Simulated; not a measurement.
## 1T-PtSTe monolayer: gap against applied field, fitted and tested on a withheld row

System: 1T-PtSTe monolayer, 1 Te, 1 Pt and 1 S in the cell. Cell as run: a = 3.720, b = 3.720, c = 20.642 Å, angles 90.0, 90.0, 120.0°, 3 atoms. From the study “1T-PtSTe monolayer in a perpendicular field”.

Method: plane-wave DFT, PBEsol-D3(BJ), built-in PAW; response to a field along the normal, atoms held. The program's warnings: xc potential rough in thin density. Semilocal functionals give gaps that are too small, and excitons are not included. The field series itself is without spin-orbit coupling.

The smaller of the gaps on the path and on the k-mesh, counted as 0 under 0.03 eV.

The table, with one value held back:

```csv
applied field (V/Å),gap (eV)
-0.05,0.8253
0,0.8200
0.05,0.8147
0.1,0.8095
0.2,?
0.3,0.7887
```

**Question.** What gap should the row at applied field = 0.2 V/Å hold? Fit a suitable law to the other rows.

**Law.** A field shifts band edges to first order where they sit on different layers and to second order through mixing, so the gap is fitted as a parabola in the field. In symbols, E_g = c0 + c1 F + c2 F², with gap in eV.

**Fit.** Least squares on 5 rows gives c0 = 0.819999, c1 = -0.105665 and c2 = 0.0044679.

```csv
applied field (V/Å),computed,fit,computed − fit
-0.05,0.8253,0.82529,0.00001
0,0.8200,0.82000,0.00000
0.05,0.8147,0.81473,-0.00003
0.1,0.8095,0.80948,0.00002
0.3,0.7887,0.78870,0.00000
```

The linear term is -0.106 eV per V/Å and the quadratic one 0.00447 eV per (V/Å)².

**Prediction.** At applied field = 0.2 V/Å the law predicts 0.79904 eV. The computed value is 0.7990 eV, within one unit of its last digit of the prediction. The row lies between fitted rows, so this is an interpolation. The miss is of the size of the rounding of the printed values.

Measured cost of this study's runs, whether or not they are used above (PBEsol-D3(BJ), TePtS, 3 atoms, k-mesh 12×12×1, cutoff 420 eV), all on 2 threads of Intel Xeon Platinum 8259CL at 2.50GHz (Skylake/Cascade Lake), shared host:

| run | runs | wall time |
| --- | --- | --- |
| SCF, bands and DOS | 2 | 35 to 39 s each |
| SCF and bands | 4 | 14 to 15 s each |

[Logs are printed without paths, hosts, clocks, repeated set-up lines and the standing remarks that a program may print on its own settings, such as how far it seeks lower states.]

[Hosts, paths, dates, database ids (printed as entryN), source tags and the programs' standing remarks are cut or masked in the printed files.]

[Maps of the electrostatic potential energy from the program leave out the sawtooth potential of an applied field or a dipole correction, so their vacuum need not be flat; planar profiles and work functions include it.]
